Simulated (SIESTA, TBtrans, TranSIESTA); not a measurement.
# Green-function transport: 3 Mo atoms in a Cu chain (relaxed at zero bias, lead layers held), part 2 of 5

Aim: the current through 3 Mo atoms in a Cu chain (relaxed at zero bias, lead layers held) as the bias grows, with the potential solved under bias. The current runs along the third cell vector; the first and last atoms are layers of the leads.

SIESTA 5.4.2, TranSIESTA 5.4.2 and TBtrans 5.4.2; PBEsol, numerical atomic orbitals (DZP), PseudoDojo norm-conserving files converted to PSML; Green functions with half-infinite leads (the session's first sound run).

So far. Step 2 (Relaxing the channel): The path lists 6 of the run's 7 geometries; the energy of the last one is missing from the table. From the first geometry to the last the energy changes by -0.383 eV. Step 3 (Bulk run of the lead): SIESTA lists orbital radii in bohr. The longest on the lead's atoms, 6.25 bohr, is 3.31 Å, so two such orbitals overlap up to 6.62 Å; the nearest atoms of layers two apart are 11.50 Å apart.

In doubt: a PseudoDojo file used here is known to give poor structures and forces, which bears on pressures, cells, forces and phonons.

### Step 4. Self-consistent junction, 0 V, case first run

This step: PBEsol, numerical atomic orbitals (DZP), PseudoDojo norm-conserving files converted to PSML; open system by non-equilibrium Green functions (TranSIESTA 5.4.2).

System of this step: 3 Mo atoms in a Cu chain as built, then relaxed. The cell holds 15 atoms: 12 Cu and 3 Mo. Its edges and angles: a = 9.000 Å, b = 9.000 Å, c = 34.303 Å, α = 90.0°, β = 90.0°, γ = 90.0°. Regions: left electrode layer, 4 atoms (4 Cu); scattering region, 7 atoms (4 Cu and 3 Mo); right electrode layer, 4 atoms (4 Cu). Vacuum lies along a and b. The structure's axis is c.

The scattering region is made self-consistent with the leads attached; the density comes from a contour in the complex plane, and the charge is free to flow in or out.

File DEV.fdf:

```
SystemLabel DEV
NumberOfAtoms 15
NumberOfSpecies 2
%block ChemicalSpeciesLabel
  1 29 Cu
  2 42 Mo
%endblock ChemicalSpeciesLabel
LatticeConstant 1.0 Ang
%block LatticeVectors
  9.000000 0.000000 0.000000
  0.000000 9.000000 0.000000
  0.000000 0.000000 34.303200
%endblock LatticeVectors
AtomicCoordinatesFormat Ang
%block AtomicCoordinatesAndAtomicSpecies
  4.500000 4.500000 1.150000 1
  4.500000 4.500000 3.450000 1
  4.500000 4.500000 5.750000 1
  4.500000 4.500000 8.050000 1
  4.500000 4.500000 10.290889 1
  4.500000 4.500000 12.561663 1
  4.500000 4.500000 14.984759 2
  4.500000 4.500000 17.151583 2
  4.500000 4.500000 19.318438 2
  4.500000 4.500000 21.741543 1
  4.500000 4.500000 24.012311 1
  4.500000 4.500000 26.253200 1
  4.500000 4.500000 28.553200 1
  4.500000 4.500000 30.853200 1
  4.500000 4.500000 33.153200 1
%endblock AtomicCoordinatesAndAtomicSpecies
XC.Functional GGA
XC.Authors PBEsol
PAO.BasisSize DZP
PAO.EnergyShift 0.01 Ry
PAO.SplitNorm 0.15
Mesh.Cutoff 300 Ry
ElectronicTemperature 300 K
Spin non-polarized
MaxSCFIterations 200
SCF.MustConverge true
SCF.DM.Tolerance 0.002
SCF.H.Tolerance 0.03 eV
TS.SCF.DM.Tolerance 0.0001
TS.SCF.H.Tolerance 2.205e-04 Ry
SCF.Mixer.Method Pulay
SCF.Mixer.Weight 0.1
SCF.Mixer.History 10
WriteMullikenPop 1
%block kgrid.MonkhorstPack
  1 0 0 0.0
  0 1 0 0.0
  0 0 5 0.0
%endblock kgrid.MonkhorstPack
%block TS.Elecs
  Left
  Right
%endblock TS.Elecs
%block TS.Elec.Left
  HS ELEC.TSHS
  DM-init bulk
  chemical-potential Left
  semi-inf-direction -A3
  electrode-position 1
  bulk true
  Eta 0.0001 eV
  Out-of-core true
  tbt.Out-of-core false
%endblock TS.Elec.Left
%block TS.Elec.Right
  HS ELEC.TSHS
  DM-init bulk
  chemical-potential Right
  semi-inf-direction +A3
  electrode-position end -1
  bulk true
  Eta 0.0001 eV
  Out-of-core true
  tbt.Out-of-core false
%endblock TS.Elec.Right
%block TS.ChemPots
  Left
  Right
%endblock TS.ChemPots
%block TS.ChemPot.Left
  mu V/2
  contour.eq
    begin
      C-Left
      T-Left
    end
%endblock TS.ChemPot.Left
%block TS.Contour.C-Left
  part circle
  from -130.0 eV + V/2 to -10 kT + V/2
  points 40
  method g-legendre
%endblock TS.Contour.C-Left
%block TS.Contour.T-Left
  part tail
  from prev to inf
  points 10
  method g-fermi
%endblock TS.Contour.T-Left
%block TS.ChemPot.Right
  mu -V/2
  contour.eq
    begin
      C-Right
      T-Right
    end
%endblock TS.ChemPot.Right
%block TS.Contour.C-Right
  part circle
  from -130.0 eV - V/2 to -10 kT - V/2
  points 40
  method g-legendre
%endblock TS.Contour.C-Right
%block TS.Contour.T-Right
  part tail
  from prev to inf
  points 10
  method g-fermi
%endblock TS.Contour.T-Right
TS.Elecs.Neglect.Principal true
TS.Contours.Eq.Pole 2.5 eV
%block TS.Contours.nEq
  neq
%endblock TS.Contours.nEq
%block TS.Contour.nEq.neq
  part line
  from -|V|/2 - 5 kT to |V|/2 + 5 kT
  delta 0.02 eV
  method mid-rule
%endblock TS.Contour.nEq.neq
SaveElectrostaticPotential true
DM.UseSaveDM true
SolutionMethod transiesta
TS.Voltage 0 eV
TS.SCF.dQ.Converge false
TS.Contours.nEq.Eta 0.005 eV
```

Started as:

```
OMP_NUM_THREADS=1 mpirun -n 4 siesta DEV.fdf > main.scf0.out
```

What it wrote:

```text
[set-up: chosen lines alone; mixer, timer, moment and ruler lines and repeats of a warning are left out throughout]
                           *  WELCOME TO SIESTA  *
reinit: Reading from file DEV.fdf
reinit: System Label: DEV
Semicore shell(s) with  8 electrons included in the valence for Cu
Semicore shell(s) with  8 electrons included in the valence for Mo
# WARNING: This information might be incomplete!
siesta: System type = chain
initatomlists: Number of atoms, orbitals, and projectors:     15   285   270
redata: Spin configuration                          = none
redata: Mesh Cutoff                                 =   300.0000 Ry
redata: Max. number of SCF Iter                     =      200
Total number of electrons:   270.000000
siesta: k-grid: Number of k-points = 3
ts: Voltage                                         =    0.0000 Volts
ts: Electronic temperature                          =  300.000000 K
ts: Solution method                                 =    BTD
ts:           >> Electrodes <<
ts: >> Left
ts:   Semi-infinite direction for electrode         = negative wrt. E3
ts:   Chemical shift                                =    0.000000 eV
ts:   Electronic temperature                        =  300.000000 K
ts:   Bulk H, S in electrode region                 =    T
ts: >> Right
ts:   Semi-infinite direction for electrode         = positive wrt. E3
ts:   Chemical shift                                =    0.000000 eV
ts:   Electronic temperature                        =  300.000000 K
ts:   Bulk H, S in electrode region                 =    T
ts:            >> Residual contour <<
ts:    Number of poles                              =   16
ts:          >> Equilibrium contour <<
 Left principal cell is perfect!
 Right principal cell is perfect!
Attempting to read DM, EDM from TSDE file... Failed...
Attempting to read DM from file... Failed...
transiesta: Initialization run using siesta
InitMesh: MESH = 96 x 96 x 360 = 3317760
InitMesh: Mesh cutoff (required, used) =   300.000   304.395 Ry
[...]
iscf     Eharris(eV)        E_KS(eV)     FreeEng(eV)     dDmax    Ef(eV) dHmax(eV)
   scf:    1   -58253.897643   -64476.518731   -64476.708755  3.562667  1.857830230.227431
   scf:    2   -36594.503387   -58902.196687   -58902.268476  4.896916  6.312384566.750527
   scf:    3   -68532.857805   -65421.531033   -65421.531134  5.505132  0.083244305.556153
   scf:    4   -68167.462252   -67187.996033   -67188.087873  0.878260 -1.011947109.624834
   scf:    5   -64446.424594   -66493.394856   -66493.446013  2.248253 -2.661176165.624238
   scf:    6   -66914.757574   -67385.052123   -67385.137515  1.685137 -3.740428 58.671257
   scf:    7   -66449.438789   -66995.754093   -66995.893727  1.039867 -3.719648113.152146
   scf:    8   -67149.456572   -67074.433174   -67074.578607  0.183348 -3.716231102.255302
   scf:    9   -65762.063917   -66485.776762   -66485.898733  1.016402 -3.755000155.754126
   scf:   10   -66581.832926   -66560.419411   -66560.449122  0.833144 -3.675805146.153458
   scf:   11   -66809.147495   -66722.462457   -66722.533032  0.943349 -3.535255137.155770
   scf:   12   -64575.090727   -65751.458057   -65751.552842  1.212601 -3.903162199.845652
[... 52 further cycles ...]
ts-scf:    6   -79247.589662   -79251.099924   -79251.099924  0.133306 -4.187177  2.379337
ts-q:         D        E1        C1        E2        C2         dQ
ts-q:   117.516    75.546     0.450    75.546     0.450 -0.370E-01
ts-scf:    7   -79251.637957   -79251.372073   -79251.372073  0.027443 -4.187177  1.267022
ts-q:   117.610    75.546     0.448    75.546     0.448  0.533E-01
ts-scf:    8   -79251.922753   -79251.661556   -79251.661556  0.026834 -4.187177  0.118061
ts-q:   117.583    75.546     0.449    75.546     0.449  0.266E-01
ts-scf:    9   -79251.481065   -79251.575312   -79251.575312  0.005234 -4.187177  0.215412
ts-q:   117.551    75.546     0.450    75.546     0.450 -0.181E-02
ts-scf:   10   -79251.596371   -79251.590735   -79251.590735  0.005107 -4.187177  0.405478
ts-q:   117.676    75.546     0.451    75.546     0.451  0.124E+00
ts-scf:   11   -79252.566294   -79252.106805   -79252.106805  0.024153 -4.187177  0.982149
ts-q:   117.573    75.546     0.451    75.546     0.451  0.197E-01
ts-scf:   12   -79251.236022   -79251.703721   -79251.703721  0.023121 -4.187177  0.261709
ts-q:   117.623    75.546     0.451    75.546     0.451  0.707E-01
ts-scf:   13   -79252.145325   -79251.927326   -79251.927326  0.010943 -4.187177  0.362671
ts-q:   117.593    75.546     0.451    75.546     0.451  0.400E-01
ts-scf:   14   -79251.670919   -79251.803603   -79251.803603  0.006812 -4.187177  0.005025
ts-q:   117.593    75.546     0.451    75.546     0.451  0.406E-01
ts-scf:   15   -79251.807030   -79251.805266   -79251.805266  0.000119 -4.187177  0.002292
ts-q:   117.594    75.546     0.451    75.546     0.451  0.409E-01
ts-scf:   16   -79251.801123   -79251.803171   -79251.803171  0.000203 -4.187177  0.005053
ts-q:   117.593    75.546     0.451    75.546     0.451  0.405E-01
ts-scf:   17   -79251.799849   -79251.801542   -79251.801542  0.000072 -4.187177  0.000756
SCF Convergence by DM+H criterion
max |DM_out - DM_in|         :     0.0000722446
max |H_out - H_in|      (eV) :     0.0007558968
     Q(TS) - Q(dev)          :     0.0405430545
SCF cycle converged after 17 iterations
[...]
siesta: E_KS(eV) =           -67524.9992
[...]
Max    1.728298    constrained
[...]
Max    1.728298    constrained
[...]
transiesta: Charge distribution, target =    270.00000
Total charge                  [Q]  :    270.04054
Device                        [D]  :    117.59337
Left                          [E1] :    75.54607
Left                 / device [C1] :     0.45055
Right                         [E2] :    75.54607
Right                / device [C2] :     0.45055
Other                         [O]  :      0.45393
Excess charge                [dQ]  :  4.05431E-02
[...]
siesta: Final energy (eV):
siesta:  Band Struct. =   -9798.156722
siesta:       Kinetic =   30398.565365
siesta:       Hartree =   57009.268833
siesta:         Edftu =       0.000000
siesta:       Eso     =       0.000000
siesta:    Ext. field =       0.000000
siesta:         Exch. =   -7902.472273
siesta:         Corr. =    -469.413163
siesta:     Bulk bias =       0.000000
siesta:   Exch.-corr. =   -8371.885436
siesta:  Ion-electron = -145525.824883
siesta:       Ion-ion =   -1035.123063
siesta:       Ekinion =       0.000000
siesta: D3 dispersion =       0.000000
siesta:         Total =  -67524.999183
ts:         E-dN  =       0.000000
ts:     Band Stru =   -4088.958767
ts:       Kinetic =   11352.128395
ts:      Ion-elec = -138206.190270
ts:         Total =  -79251.801542
siesta:         Fermi =      -4.187177
siesta: Atomic forces (eV/Ang):
siesta:      1   -0.000000   -0.000000   -0.002569
siesta:      2   -0.000000   -0.000000   -0.009831
siesta:      3   -0.000000   -0.000000    0.254595
siesta:      4   -0.000000   -0.000000    1.165164
siesta:      5   -0.000000   -0.000000   -1.728266
siesta:      6    0.000000    0.000000   -0.054843
siesta:      7   -0.000000   -0.000000   -0.007845
siesta:      8    0.000000    0.000000    0.000213
siesta:      9   -0.000000   -0.000000    0.007703
siesta:     10    0.000000   -0.000000    0.054700
siesta:     11   -0.000000   -0.000000    1.728298
siesta:     12   -0.000000   -0.000000   -1.165157
siesta:     13   -0.000000   -0.000000   -0.254600
siesta:     14   -0.000000   -0.000000    0.009831
siesta:     15   -0.000000   -0.000000    0.002569
siesta: ----------------------------------------
siesta:    Tot    0.000000    0.000000   -0.000038
[...]
WARNING: BASIS_ENTHALPY and BASIS_HARRIS_ENTHALPY files are deprecated. They will be removed in future releases.
[...]
Mulliken Atomic Populations:
Atom #   charge [q] valence [e]  Species
     1    -0.000000   19.000000  Cu
     2     0.000000   19.000000  Cu
     3    -0.003575   19.003575  Cu
     4     0.005265   18.994735  Cu
     5    -0.038090   19.038090  Cu
     6     0.182733   18.817267  Cu
     7    -0.033439   14.033439  Mo
     8    -0.266343   14.266343  Mo
     9    -0.033411   14.033411  Mo
    10     0.182725   18.817275  Cu
    11    -0.038098   19.038098  Cu
    12     0.005266   18.994734  Cu
    13    -0.003575   19.003575  Cu
    14    -0.000000   19.000000  Cu
    15     0.000000   19.000000  Cu
--------------------
 Total    -0.040543
[...]
dhscf: Vacuum level (max, mean) =    0.153811    0.023714 eV
[...]
Job completed
Job completed
```

Run time: 66 s. Hardware: 4 MPI ranks of Arm Neoverse V1, shared host; peak memory 1.1 GiB.

This step gave:

* orbitals: 285
* excess charge of the open region: 0.0405 e

The open region is not held to a fixed charge; it ends 0.041 electron over neutrality, which can shift levels.

### Step 5. T(E) at 0 V, case first run

This step: PBEsol, numerical atomic orbitals (DZP), PseudoDojo norm-conserving files converted to PSML; open system by non-equilibrium Green functions (TBtrans 5.4.2).

With the Hamiltonian fixed, the transmission follows on an energy grid along the real axis; no further self-consistency is needed.

File TBT.fdf:

```
TS.Voltage 0 eV
%block TBT.k
  1 0 0 0.0
  0 1 0 0.0
  0 0 1 0.0
%endblock TBT.k
%block TBT.Contour.line
  from -2.0125 eV to 2.0125 eV
  delta 0.025 eV
  method mid-rule
%endblock TBT.Contour.line
TBT.T.Bulk true
TBT.DOS.Gf true
TBT.T.Eig 3
TBT.Elecs.Eta 0.0001 eV
TBT.DOS.A true
TBT.Current.Orb true
%include DEV.fdf
```

Started as:

```
OMP_NUM_THREADS=1 mpirun -n 4 tbtrans TBT.fdf > main.tbt0.out
```

What it wrote:

```text
[set-up: chosen lines alone; mixer, timer, moment and ruler lines and repeats of a warning are left out throughout]
                           *  WELCOME TO TBtrans  *
reinit: Reading from file TBT.fdf
reinit: System Label: DEV
tbt: Number of transport k-points = 1
tbt: Electronic temperature (reference)             =  300.0000 K
tbt: No applied bias
tbt:           >> Electrodes <<
tbt: >> Left
tbt:   Chemical shift                               =    0.000000 eV
tbt:   Electronic temperature                       =  300.000000 K
tbt:   Electrode self-energy imaginary Eta          =  0.1000E-03 eV
tbt: >> Right
tbt:   Chemical shift                               =    0.000000 eV
tbt:   Electronic temperature                       =  300.000000 K
tbt:   Electrode self-energy imaginary Eta          =  0.1000E-03 eV
ts:              >> TBtrans contour <<
 Left principal cell is perfect!
 Right principal cell is perfect!
Region (7): [A]-device
  [ 5 -- 11 ]
  [ 1 -- 4 ]
  [ 5 -- 7 ]
  [ 12 -- 15 ]
  [ 9 -- 11 ]
Region (3): [TRI] device region
tbt: [memory] sum of electrode and sparse: 1.123 MB
tbt: Estimated file size of DEV.TBT.nc: 6.266 MB
[...]
Currents (ensure entire Fermi function window):
Left -> Right, V [V] / I [A]:  0.00000     V /  0.00000     A
Left -> Right, V [V] / P [W]:  0.00000     V /  0.00000     W
```

It took 2.7 s on 4 MPI ranks; peak memory 0.19 GiB.

This step gave:

```
transmission at the Fermi level : 0.9984
open channels of the lead       : 0.9996
conductance                     : 1.428 G₀
thermopower                     : 57.96 μV/K
```

One spin. The transmission by energy, zero at the Fermi level:

energy (eV), transmission and a bar:
```
   -2.000       0.78 ######
   -1.900       0.70 #####
   -1.800       0.62 #####
   -1.700       0.54 ####
   -1.600       0.39 ##
   -1.500       0.77 ######
   -1.425       1.16 ##########
   -1.400       0.80 ######
   -1.300       0.21 
   -1.200       0.19 
   -1.100       0.49 ###
   -1.000       0.93 ########
   -0.900       1.15 ##########
   -0.800       1.24 ###########
   -0.700       1.32 ############
   -0.600       1.45 #############
   -0.500       1.67 ################
   -0.400       2.07 ####################
   -0.300       2.62 ##########################
   -0.200       3.00 ##############################
   -0.175       3.02 ##############################
   -0.100       2.86 ############################
    0.000       1.00 #########
    0.100       0.71 ######
    0.200       1.00 #########
    0.300       1.00 #########
    0.400       1.00 #########
    0.500       1.00 #########
    0.600       1.00 #########
    0.700       1.00 #########
    0.800       1.00 #########
    0.825       1.00 #########
    0.900       1.00 #########
    1.000       1.00 #########
    1.100       0.99 #########
    1.200       0.99 ########
    1.300       0.97 ########
    1.400       0.96 ########
    1.500       0.94 ########
    1.600       0.92 ########
    1.700       0.89 #######
    1.800       0.85 #######
    1.900       0.80 ######
    2.000       0.72 ######
```

Mulliken DOS an atom, one spin over height of the atomic layer and energy from the Fermi level.

Ten even steps from '_' (0.1 states/eV) to '@' (8.2 states/eV), each cell a mean:
```
______________
______________
______________
______________
____..::..____
______________
______________
______________
______________
______________
____::__::____
::..::__::..::
%%__..__..__%%
@@__________@@
::__--++--__::
::__________::
::__________::
....______....
..::______::..
______________
______________
______________
```
Columns: height of the atomic layer (Å) from 10.3 to 24.0 (not evenly spaced); rows upwards: energy from the Fermi level (eV) from -2 to 2.

One spin. Table of open channels of the lead by energy, zero at the Fermi level:

energy (eV), open channels of the lead and a bar from the least value:
```
   -2.000       1.00 
   -1.900       1.00 
   -1.800       1.00 
   -1.700       1.00 
   -1.600       1.00 
   -1.500       2.99 ############
   -1.400       3.00 ############
   -1.300       3.00 ############
   -1.200       3.00 ############
   -1.100       3.99 ##################
   -1.000       4.00 ##################
   -0.900       4.00 ##################
   -0.800       4.00 ##################
   -0.700       4.00 ##################
   -0.600       4.00 ##################
   -0.500       5.98 ##############################
   -0.400       5.98 ##############################
   -0.300       5.98 ##############################
   -0.200       4.00 ##################
   -0.100       3.99 ##################
    0.000       1.00 
    0.100       1.00 
    0.200       1.00 
    0.300       1.00 
    0.400       1.00 
    0.500       1.00 
    0.600       1.00 
    0.700       1.00 
    0.800       1.00 
    0.900       1.00 
    1.000       1.00 
    1.100       1.00 
    1.200       1.00 
    1.300       1.00 
    1.400       1.00 
    1.500       1.00 
    1.600       1.00 
    1.700       1.00 
    1.800       1.00 
    1.900       1.00 
    2.000       1.00
```

The eigenchannel transmission by energy, zero at the Fermi level:

| energy (eV) | channel 1 | channel 2 | channel 3 |
| --- | --- | --- | --- |
| -2.000 | 0.775 | 1.0e-9 | 1.0e-9 |
| -1.900 | 0.701 | 1.1e-7 | 1.1e-7 |
| -1.800 | 0.623 | 2.3e-9 | 2.3e-9 |
| -1.700 | 0.538 | 3.7e-9 | 3.7e-9 |
| -1.600 | 0.387 | 3.9e-7 | 3.9e-7 |
| -1.500 | 0.556 | 0.105 | 0.105 |
| -1.400 | 0.590 | 0.104 | 0.104 |
| -1.300 | 0.0950 | 0.0950 | 0.0173 |
| -1.200 | 0.0885 | 0.0885 | 0.00880 |
| -1.100 | 0.275 | 0.0866 | 0.0866 |
| -1.000 | 0.711 | 0.0900 | 0.0900 |
| -0.900 | 0.920 | 0.100 | 0.100 |
| -0.800 | 0.984 | 0.120 | 0.120 |
| -0.700 | 0.998 | 0.155 | 0.155 |
| -0.600 | 1.000 | 0.217 | 0.217 |
| -0.500 | 1.000 | 0.329 | 0.329 |
| -0.400 | 1.000 | 0.525 | 0.525 |
| -0.300 | 0.998 | 0.801 | 0.801 |
| -0.200 | 0.996 | 0.991 | 0.991 |
| -0.100 | 0.992 | 0.926 | 0.926 |
| 0.000 | 0.998 | 4.5e-7 | 4.5e-7 |
| 0.100 | 0.707 | 6.9e-8 | 2.1e-9 |
| 0.200 | 0.999 | 2.0e-10 | 2.0e-10 |
| 0.300 | 1.000 | 4.2e-11 | 4.2e-11 |
| 0.400 | 0.999 | 1.3e-11 | 1.3e-11 |
| 0.500 | 0.999 | 5.2e-12 | 5.2e-12 |
| 0.600 | 0.999 | 2.5e-12 | 2.5e-12 |
| 0.700 | 1.000 | 1.4e-12 | 1.4e-12 |
| 0.800 | 1.000 | 9.2e-13 | 9.2e-13 |
| 0.900 | 1.000 | 6.6e-13 | 6.6e-13 |
| 1.000 | 0.997 | 5.2e-13 | 5.2e-13 |
| 1.100 | 0.993 | 4.6e-13 | 4.6e-13 |
| 1.200 | 0.986 | 4.4e-13 | 4.4e-13 |
| 1.300 | 0.975 | 4.6e-13 | 4.6e-13 |
| 1.400 | 0.960 | 5.4e-13 | 5.4e-13 |
| 1.500 | 0.941 | 7.0e-13 | 7.0e-13 |
| 1.600 | 0.917 | 1.0e-12 | 1.0e-12 |
| 1.700 | 0.886 | 1.8e-12 | 1.8e-12 |
| 1.800 | 0.847 | 3.7e-12 | 3.7e-12 |
| 1.900 | 0.795 | 1.1e-11 | 1.1e-11 |
| 2.000 | 0.722 | 6.5e-11 | 6.5e-11 |

The conductance is 1.43 G0. That is a thermal mean; T at the Fermi level itself gives 0.998 G0. By hand: With G0 = 2e²/h = 77.48 µS, G = 1.43 × 77.48 µS = 111 µS, a resistance of 9.04 kΩ.

[end of part 2 of 5]

[Logs are printed without paths, hosts, clocks, repeated set-up lines and the standing remarks that a program may print on its own settings, such as how far it seeks lower states.]

[Hosts, paths, dates, database ids (printed as entryN), source tags and the programs' standing remarks are cut or masked in the printed files.]

[The hand estimate by Mott's formula is printed only where it lies within 25 % of the full integral.]
